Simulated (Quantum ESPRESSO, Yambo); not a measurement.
# CaO (honeycomb monolayer): changed settings of a GW run in Yambo

Aim: change inputs of a GW run on CaO (honeycomb monolayer) and see what moves.

Program: Yambo 5.3.0. Level of theory: PBE and many-body steps on it, plane waves. Results are calculated unless marked as measured.

**1. The structure**

The cell holds 2 atoms: 1 Ca and 1 O. Cell: a = 3.770 Å, b = 3.770 Å, c = 14.000 Å, α = 90.0°, β = 90.0°, γ = 120.0°. Vacuum lies along c.

As a file:

```xyz
2
Lattice="3.7697 0.0000 0.0000 -1.8848 3.2646 0.0000 0.0000 0.0000 14.0000" Properties=species:S:1:pos:R:3
Ca    0.0000    2.1764    6.9992
O     1.8848    1.0882    7.0008
```

The structure was relaxed with PBE. The runs that relaxed it are not among those shown.

**2. Base**

This step: Yambo 5.3.0; G0W0 on PBE, plane waves, norm-conserving pseudopotentials.

G0W0 replaces the xc potential by the self-energy, built once from these orbitals. Only a window of levels is corrected, while the sums run over the empty bands that the input names.

gw2.in reads:

```
HF_and_locXC
gw0
dyson
ppa
em1d
rim_cut
rim_w
RandQpts= 3000000
RandGvec= 100 RL
CUTGeo= "slab z"
RandGvecW= 9 RL
EXXRLvcs= 72 Ry
VXCRLvcs= 288 Ry
Chimod= "HARTREE"
% BndsRnXp
 1 | 217 |
%
NGsBlkXp= 13 Ry
% LongDrXp
 1 | 1 | 0 |
%
% GbndRnge
 1 | 217 |
%
DysSolver= "n"
ExtendOut
PPAPntXp= 27.21138 eV
% QPkrange
 4 | 4 | 7 | 10 |
 1 | 1 | 7 | 10 |
%
```

Launch:

```bash
$ OMP_NUM_THREADS=1 mpirun -n 4 yambo -F gw2.in -J gw2 -C gw2 > gw2.log
```

The log of the run:

```text
 Yambo, version 5.3.0

 [02] CORE Variables Setup
 =========================

  [... cell, symmetries and grids as in the set-up ...]

  [02.05] Energies & Occupations
  ==============================

  [X] === General ===
  [X] Electronic Temperature                        :  0.000000  0.000000 [eV K]
  [X] Bosonic    Temperature                        :  0.000000  0.000000 [eV K]
  [X] Finite Temperature mode                       : no
  [X] El. density                                   :  0.92865E+23 [cm-3]
  [X] Fermi Level                                   : -2.375953 [eV]

  [X] === Gaps and Widths ===
  [X] Conduction Band Min                           :  2.570495 [eV]
  [X] Valence Band Max                              :  0.000000 [eV]
  [X] Filled Bands                                  :   8
  [X] Empty Bands                                   :     9   459
  [X] Direct Gap                                    :  2.985018 [eV]
  [X] Direct Gap localized at k                     :  1
  [X] Indirect Gap                                  :  2.570495 [eV]
  [X] Indirect Gap between kpts                     :   4   1
  [X] Last valence band width                       :  0.429781 [eV]
  [X] 1st conduction band width                     :  2.696755 [eV]

 [03] Transferred momenta grid and indexing
 ==========================================

 IBZ Q-points                                      :   7
 BZ  Q-points                                      :   36

 K/Q-points units:
 rlu = crystal or reduced units; cc = cartesian coordinates; iku = interal k-units

 Q [1]          [rlu]:  0.000000  0.000000  0.000000
 Q [2]          [rlu]:  0.19205E-17  0.16667       0.0000
 Q [3]          [rlu]:  0.38411E-17  0.33333       0.0000
 Q [4]          [rlu]: -0.57616E-17 -0.50000       0.0000
 Q [5]          [rlu]:  0.166667  0.166667  0.000000
 Q [6]          [rlu]:  0.166667  0.333333  0.000000
 Q [7]          [rlu]:  0.333333  0.333333  0.000000

 [04] Coloumb potential Random Integration (RIM)
 ===============================================

 Performing RIM of v_slab

  [04.01] RIM initialization
  ==========================

  * Diagonal components only detected *

  8 x (sBL volume)        :  0.047409 [a.u.]
  sBZ random points       :  3000000
  Points outside the sBZ  :  24001124
  RL volume               :  0.213342 [a.u.]
  Integrated volume       :  0.213332 [a.u.]

  [04.02] RIM integrals
  =====================

  Gamma point sphere radius             :  0.039857 [a.u.]
  Points outside the sphere             :  2398760
  [Int_sBZ(q=0) 1/q^2]*(Vol_sBZ)^(-1/3) =:  7.457720
                                 should be <:  7.795600

  Summary of Coulomb integrals for non-metallic bands |Q|[au] RIM/Bare

  Q [1] 0.100000E-4 0.956658 * Q [2] 0.169744 0.983619
  Q [5] 0.294006 1.020079 * Q [3] 0.339489 1.020790
  Q [6] 0.449101 1.016696 * Q [4] 0.509233 1.014242
  Q [7] 0.588012 1.011019
  Non-periodic chartesian directions : none
  Optical renormalization            :  26.45617 [au]
  Polarizability dimension           : length

 [05] Coloumb potential CutOffslab
 =================================

 Cut directionsZ
 Slab Cutoff:Z
 Symmetry test passed : yes

 [06] Dipoles
 ============

  [06.01] Setup: observables and procedures
  =========================================

 [07] Dynamic Dielectric Matrix (PPA)
 ====================================

 [WR./gw2//ndb.pp]---------------------------------------------------------------
  Brillouin Zone Q/K grids (IBZ/BZ)                :    7   36    7   36
  RL vectors                                       :  14579 [WF]
  Coulomb cutoff potential                         : slab z
  Electronic Temperature                           :  0.000000 [K]
  Bosonic    Temperature                           :  0.000000 [K]
  PPA    diel. fun.  energies                      : Perdew, Burke & Ernzerhof(X)+Perdew, Burke & Ernzerhof(C)
  wavefunctions                                    : Perdew, Burke & Ernzerhof(X)+Perdew, Burke & Ernzerhof(C)
[...]
X poles                                          :  100.0000 [o/o]
  RL vectors in the sum                            :  14579
  [r,Vnl] included                                 : yes
  Field direction                                  :  0.707107E-5  0.707107E-5   0.00000
  BZ energy Double Grid                            : no
  BZ energy DbGd points                            : 0
  BZ Q point size factor                           : -1.000000
  X Optical Averaged directions                    : none

 [08] Local Exchange-Correlation + Non-Local Fock
 ================================================

 [VXC] Plane waves :   95969
 [EXS] Plane waves :  12035

 QP @ state[ 1 ] K range:  1  1
 QP @ state[ 1 ] b range:   7  10
 QP @ state[ 2 ] K range:   4   4
 QP @ state[ 2 ] b range:   7  10

 [xc] Functional : Perdew, Burke & Ernzerhof(X)+Perdew, Burke & Ernzerhof(C)
 [xc] LIBXC used to calculate xc functional
  PP Number of Atomic Species                      :  2
  NLCC RL compoments                               :   95969
  PP Number of Atomic Species                      :  2
  NLCC RL compoments                               :   95969

 [xc] E_xc :  -8.715944 [Ha]
      E_xc :  -17.43189 [Ry]

  Local XC kind (lXC) : Perdew, Burke & Ernzerhof(X)+Perdew, Burke & Ernzerhof(C)
  Non-Local XC kind (nlXC) : Hartree-Fock

  Corrections @ K [1] :  [eV]
 <7|nlXC|7> = -23.45888  0.75211E-17 <7|lXC|7> = -18.01763 -0.37763E-15
 <8|nlXC|8> = -20.90460 -0.11273E-16 <8|lXC|8> = -15.80511  0.18882E-15
 <9|nlXC|9> = -1.643512 -0.35202E-18 <9|lXC|9> = -4.277265  0.000000
 <10|nlXC|10> = -1.985724  0.90439E-18 <10|lXC|10> = -3.655656 -0.94408E-16

  Corrections @ K [4] :  [eV]
 <7|nlXC|7> = -21.63428 -0.13638E-16 <7|lXC|7> = -16.55671  0.18882E-15
 <8|nlXC|8> = -24.49233  0.40303E-17 <8|lXC|8> = -19.09007  0.18882E-15
 <9|nlXC|9> = -3.742871 -0.35036E-18 <9|lXC|9> = -8.189137 -0.47204E-16
 <10|nlXC|10> = -3.678272 -0.47492E-19 <10|lXC|10> = -7.611162 -0.94408E-16

 [09] Dyson equation: Newton solver
 ==================================

  [09.01] RIM-W interpolation
  ===========================

  [WARNING] RIM-W works only for 2D semiconductors with slab cutoff
  Found compatible q grid: 2D
  q_min[ 1 ]:  0.16667      0.49006E-11   0.0000     [rlu]
   0.166667  0.083333  0.000000 [iku]
  q_min[ 2 ]:  0.19205E-17  0.16667       0.0000     [rlu]
   0.15316E-10  0.16667       0.0000     [iku]
  G-vectors :   9
  G-vectors loaded:   61
  Number of interpolated frequencies:  2

  Evaluating coefficients q = 0
  Evaluating coefficients q = 0

  [09.02] RIM-W integrals
  =======================

  8 x (sBL volume)        :  0.047409 [a.u.]
  sBZ random points       :  3000000
  Points outside the sBZ  :  24001124
  RL volume               :  0.213342 [a.u.]
  Integrated volume       :  0.213332 [a.u.]

  [09.03] RIM integrals
  =====================

  Comparison between head Wc = W - v averages: < Wc > [au] RIM-W/RIM

   < -Wc [Q = 1] > 0.933120E-2 0.439291E-5 * < -Wc [Q = 2] > 0.002499 0.002396
   < -Wc [Q = 3] > 0.507950E-3 0.499397E-3 * < -Wc [Q = 4] > 0.173427E-3 0.171527E-3
   < -Wc [Q = 5] > 0.726787E-3 0.712812E-3 * < -Wc [Q = 6] > 0.245997E-3 0.243355E-3
   < -Wc [Q = 7] > 0.117008E-3 0.116256E-3

  Comparison between head Wc = W - v averages: < Wc > [au] RIM-W/RIM

   < -Wc [G = 1,G`=0] > 0.933120E-2 0.439291E-5 * < -Wc [G = 2,G`=0] >-0.001079 0.000000
   < -Wc [G = 3,G`=0] >-0.001079 0.000000 * < -Wc [G = 4,G`=0] > 0.826858E-4  0.00000
   < -Wc [G = 5,G`=0] > 0.826858E-4  0.00000 * < -Wc [G = 6,G`=0] >-0.529066E-4  0.00000
   < -Wc [G = 7,G`=0] >-0.529066E-4  0.00000 * < -Wc [G = 8,G`=0] > 0.666061E-5  0.00000
   < -Wc [G = 9,G`=0] > 0.666061E-5  0.00000

 [10] G0W0 (W PPA)
 =================

 [  GW  ] Bands range     :    1  217
 [GW/PPA] G damping       :  0.100000 [eV]

 QP @ state[ 1 ] K range:  1  1
 QP @ state[ 1 ] b range:   7  10
 QP @ state[ 2 ] K range:   4   4
 QP @ state[ 2 ] b range:   7  10

  Sc/G bands                                       :    1  217
  Sc/G damping                                     :  0.100000 ev
  Sc bands terminator                              : no
  Sx RL components                                 :  12035

  QP @ state[ 1 ] K range                          :  1  1
  QP @ state[ 1 ] b range                          :   7  10
  QP @ state[ 2 ] K range                          :   4   4
  QP @ state[ 2 ] b range                          :   7  10
  GF energies kind                                 : Perdew, Burke & Ernzerhof(X)+Perdew, Burke & Ernzerhof(C)
  GF WF`s kind                                     : Perdew, Burke & Ernzerhof(X)+Perdew, Burke & Ernzerhof(C)
  Xs energies kind                                 : Perdew, Burke & Ernzerhof(X)+Perdew, Burke & Ernzerhof(C)
  Xs WF`s kind                                     : Perdew, Burke & Ernzerhof(X)+Perdew, Burke & Ernzerhof(C)

 [14] Game Over & Game summary
```

Run time: 16 min. Hardware: 4 MPI ranks of Arm Neoverse V1, shared host; peak memory 2.8 GiB; 65 min of CPU time.

Numbers from this step:

```yaml
g0w0_gap_on_the_points_computed: 4.925 eV
starting_gap_on_the_mesh: 2.570 eV
k_of_the_valence_top: 0, -0.5, 0
k_of_the_conduction_bottom: 0, 0, 0
least_direct_g0w0_gap_on_the_computed_points: 5.674 eV
z_at_the_valence_top: 0.7885
z_at_the_conduction_bottom: 0.9126
```

The gap on the mesh goes from 2.57 eV to 4.93 eV, a correction of +2.35 eV.

**3. Damping of G**

gw6.in, as its differences from gw2.in of step 2:

```diff
@@ -31 +31,2 @@
 %
+GDamping= 0.5 eV
```

Launch:

```bash
$ OMP_NUM_THREADS=1 mpirun -n 4 yambo -F gw6.in -J gw6,gw2_W -C gw6 > gw6.log
```

The log of the run:

```text
 Yambo, version 5.3.0

 [02] CORE Variables Setup
 =========================

  [... cell, symmetries and grids as in the set-up ...]

  [02.05] Energies & Occupations
  ==============================

  [X] === General ===
  [X] Electronic Temperature                        :  0.000000  0.000000 [eV K]
  [X] Bosonic    Temperature                        :  0.000000  0.000000 [eV K]
  [X] Finite Temperature mode                       : no
  [X] El. density                                   :  0.92865E+23 [cm-3]
  [X] Fermi Level                                   : -2.375953 [eV]

  [X] === Gaps and Widths ===
  [X] Conduction Band Min                           :  2.570495 [eV]
  [X] Valence Band Max                              :  0.000000 [eV]
  [X] Filled Bands                                  :   8
  [X] Empty Bands                                   :     9   459
  [X] Direct Gap                                    :  2.985018 [eV]
  [X] Direct Gap localized at k                     :  1
  [X] Indirect Gap                                  :  2.570495 [eV]
  [X] Indirect Gap between kpts                     :   4   1
  [X] Last valence band width                       :  0.429781 [eV]
  [X] 1st conduction band width                     :  2.696755 [eV]

 [03] Transferred momenta grid and indexing
 ==========================================

 IBZ Q-points                                      :   7
 BZ  Q-points                                      :   36

 K/Q-points units:
 rlu = crystal or reduced units; cc = cartesian coordinates; iku = interal k-units

 Q [1]          [rlu]:  0.000000  0.000000  0.000000
 Q [2]          [rlu]:  0.19205E-17  0.16667       0.0000
 Q [3]          [rlu]:  0.38411E-17  0.33333       0.0000
 Q [4]          [rlu]: -0.57616E-17 -0.50000       0.0000
 Q [5]          [rlu]:  0.166667  0.166667  0.000000
 Q [6]          [rlu]:  0.166667  0.333333  0.000000
 Q [7]          [rlu]:  0.333333  0.333333  0.000000

 [04] Coloumb potential Random Integration (RIM)
 ===============================================

 Summary of Coulomb integrals for non-metallic bands |Q|[au] RIM/Bare

 Q [1] 0.100000E-4 0.956658 * Q [2] 0.169744 0.983619
 Q [5] 0.294006 1.020079 * Q [3] 0.339489 1.020790
 Q [6] 0.449101 1.016696 * Q [4] 0.509233 1.014242
 Q [7] 0.588012 1.011019
 Non-periodic chartesian directions : none
 Optical renormalization            :  26.45617 [au]
 Polarizability dimension           : length

 [05] Coloumb potential CutOff slab z
 ====================================

 [06] Dipoles
 ============

  [06.01] Setup: observables and procedures
  =========================================

 [07] Dynamic Dielectric Matrix (PPA)
 ====================================

  Sc/G bands                                       :    1  217
  Sc/G damping                                     :  0.500000 ev
  Sc bands terminator                              : no
  Sx RL components                                 :  12035

  QP @ state[ 1 ] K range                          :  1  1
  QP @ state[ 1 ] b range                          :   7  10
  QP @ state[ 2 ] K range                          :   4   4
  QP @ state[ 2 ] b range                          :   7  10
  GF energies kind                                 : Perdew, Burke & Ernzerhof(X)+Perdew, Burke & Ernzerhof(C)
  GF WF`s kind                                     : Perdew, Burke & Ernzerhof(X)+Perdew, Burke & Ernzerhof(C)
  Xs energies kind                                 : Perdew, Burke & Ernzerhof(X)+Perdew, Burke & Ernzerhof(C)
  Xs WF`s kind                                     : Perdew, Burke & Ernzerhof(X)+Perdew, Burke & Ernzerhof(C)

 [14] Game Over & Game summary
```

Elapsed: 7.7 min, on 4 MPI ranks; peak memory 2.8 GiB.

This step gave:

| Quantity | Value |
| --- | --- |
| G0W0 gap on the points computed | 4.928 eV |
| starting gap on the mesh | 2.570 eV |
| k of the valence top | 0, -0.5, 0 |
| k of the conduction bottom | 0, 0, 0 |
| least direct G0W0 gap on the computed points | 5.677 eV |
| Z at the valence top | 0.7887 |
| Z at the conduction bottom | 0.9128 |

Against G0W0 in Yambo (6×6×1 mesh, 217 bands, screening to 176.9 eV, Godby-Needs plasmon pole), the gap moves by +0.003 eV.

**4. Scissors in G**

gw7.in, as its differences from gw6.in of step 3:

```diff
@@ -31,2 +31,4 @@
 %
-GDamping= 0.5 eV
+% GfnQP_E
+ 0.5 | 1.0 | 1.0 |
+%
```

Launch:

```bash
$ OMP_NUM_THREADS=1 mpirun -n 4 yambo -F gw7.in -J gw7,gw2_W -C gw7 > gw7.log
```

The log of the run:

```text
 Yambo, version 5.3.0

 [02] CORE Variables Setup
 =========================

  [... cell, symmetries and grids as in the set-up ...]

  [02.05] Energies & Occupations
  ==============================

  [X] === General ===
  [X] Electronic Temperature                        :  0.000000  0.000000 [eV K]
  [X] Bosonic    Temperature                        :  0.000000  0.000000 [eV K]
  [X] Finite Temperature mode                       : no
  [X] El. density                                   :  0.92865E+23 [cm-3]
  [X] Fermi Level                                   : -2.375953 [eV]

  [X] === Gaps and Widths ===
  [X] Conduction Band Min                           :  2.570495 [eV]
  [X] Valence Band Max                              :  0.000000 [eV]
  [X] Filled Bands                                  :   8
  [X] Empty Bands                                   :     9   459
  [X] Direct Gap                                    :  2.985018 [eV]
  [X] Direct Gap localized at k                     :  1
  [X] Indirect Gap                                  :  2.570495 [eV]
  [X] Indirect Gap between kpts                     :   4   1
  [X] Last valence band width                       :  0.429781 [eV]
  [X] 1st conduction band width                     :  2.696755 [eV]

 [03] Transferred momenta grid and indexing
 ==========================================

 IBZ Q-points                                      :   7
 BZ  Q-points                                      :   36

 K/Q-points units:
 rlu = crystal or reduced units; cc = cartesian coordinates; iku = interal k-units

 Q [1]          [rlu]:  0.000000  0.000000  0.000000
 Q [2]          [rlu]:  0.19205E-17  0.16667       0.0000
 Q [3]          [rlu]:  0.38411E-17  0.33333       0.0000
[...]
[G+QP] Indirect Gap between kpts                  :   4   1
  [G+QP] Last valence band width                    :  0.429781 [eV]
  [G+QP] 1st conduction band width                  :  2.696755 [eV]

  [coarse-grid] Minimum Bare Gap        [ev]:  2.570495
  [coarse-grid] Minimum Gap Correction  [ev]:  0.500000

  Eqp @ K [1]
  -37.77164 -19.07240 -18.66868 -18.66868 -14.69908  -0.83953  -0.83953  -0.41452
   3.070495  4.385820  4.790727  6.862223  7.005262  7.650280  7.976322  7.976322
  Eqp @ K [2]
  -37.76504 -19.06493 -18.85065 -18.68619 -14.47621  -0.95671  -0.64599  -0.42978
[...]
Eqp @ K [3]
[...]
Eqp @ K [4]
[...]
Eqp @ K [5]
[...]
Eqp @ K [6]
[...]
Eqp @ K [7]
  -37.74184 -19.30582 -19.03870 -18.83200 -13.80224  -0.69322  -0.45212  -0.08200
   5.767250  5.901494  6.296408  8.108117  8.219567  8.377154  8.910849  9.261409

 [07] Dipoles
 ============

  [07.01] Setup: observables and procedures
  =========================================

 [08] Dynamic Dielectric Matrix (PPA)
 ====================================

  Sc/G bands                                       :    1  217
  Sc/G damping                                     :  0.100000 ev
  Sc bands terminator                              : no
  Sx RL components                                 :  12035

  QP @ state[ 1 ] K range                          :  1  1
  QP @ state[ 1 ] b range                          :   7  10
  QP @ state[ 2 ] K range                          :   4   4
  QP @ state[ 2 ] b range                          :   7  10
  GF energies kind                                 : Perdew, Burke & Ernzerhof(X)+Perdew, Burke & Ernzerhof(C)+ user defined corrections @E
  GF WF`s kind                                     : Perdew, Burke & Ernzerhof(X)+Perdew, Burke & Ernzerhof(C)
  Xs energies kind                                 : Perdew, Burke & Ernzerhof(X)+Perdew, Burke & Ernzerhof(C)
  Xs WF`s kind                                     : Perdew, Burke & Ernzerhof(X)+Perdew, Burke & Ernzerhof(C)

 [15] Game Over & Game summary
```

Wall time 7.5 min (4 MPI ranks); peak memory 2.8 GiB.

This step gave:

```
G0W0 gap on the points computed              : 4.954 eV
starting gap on the mesh                     : 2.570 eV
k of the valence top                         : 0, -0.5, 0
k of the conduction bottom                   : 0, 0, 0
least direct G0W0 gap on the computed points : 5.702 eV
Z at the valence top                         : 0.7891
Z at the conduction bottom                   : 0.9165
```

The program's own table gives 4.996 eV, which is too large where the input levels are shifted: this version takes Σc at the unshifted level E₀, yet steps from the shifted one. The value above is the Newton step from E₀, E₀ + Z(Σc + Σx − Vxc), rebuilt from the printed columns.

[end of part 1 of 2]

[Paths, hosts, dates, memory and timing lines, banners, echoed tables and standing remarks are left out of the program output.]

[Logs are printed without paths, hosts, clocks, repeated set-up lines and the standing remarks that a program may print on its own settings, such as how far it seeks lower states.]

[Runs of the session that timed out or met a known fault of the program may be left out.]

[Hosts, paths, dates, database ids (printed as entryN), source tags and the programs' standing remarks are cut or masked in the printed files.]

[This study's Quantum ESPRESSO runs used version 7.5.]
